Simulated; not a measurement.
### Structural relaxation of rutile SnO2, size series (96 atoms)

The cell holds 96 atoms: 32 Sn and 64 O. Its edges and angles: a = 9.474 Å, b = 9.474 Å, c = 12.744 Å, α = 90.0°, β = 90.0°, γ = 90.0°. It derives from SnO2 (rutile), repeated 2×2×4. rutile SnO2 (cell 4.737, 4.737, 3.186, 90, 90, 90), 2 x 2 x 4 conventional cells; ideal positions; then relaxed.

- method: Kohn-Sham DFT, RPBE, PAW (set soft_2), plane waves
- program: unnamed code
- settings of one run: cutoff 420 eV, 1×1×1 k-mesh, fixed occupations
- cost: 3 runs, 73 s in all on 4 threads of Arm Neoverse V2, shared host (the runs of this entry)
- notes: One k-point samples the zone, so gaps and level spacings can miss the band edges.
- energy change in the relaxation: -0.977 meV/atom
- r.m.s. displacement: 0.009 Å
- largest displacement: 0.011 Å
- free energy per atom: -2390.2832 eV/atom
- density: 7.001 g/cm³
- pressure: 14.88 GPa
- r.m.s. force component: 0.00019 eV/Å
- spacing of highest filled and lowest empty level: 1.334 eV
- wall time of the 3 DFT runs: 73 s

Relaxation lowers the energy by 0.977 meV/atom and moves atoms by 0.009 Å r.m.s.; the r.m.s. force component goes from 0.13 to 1.9e-4 eV/Å, the pressure goes from 15 to 15 GPa, and the gap from 1.37 to 1.33 eV. By the final cutoffs no bond was broken or made. From the first step to the last the energy fell by 0.094 eV, and the largest move was 0.011 Å (O4, with 63 other atoms within 2 % of it).

[Hosts, paths, dates, database ids (printed as entryN), source tags and the programs' standing remarks are cut or masked in the printed files.]
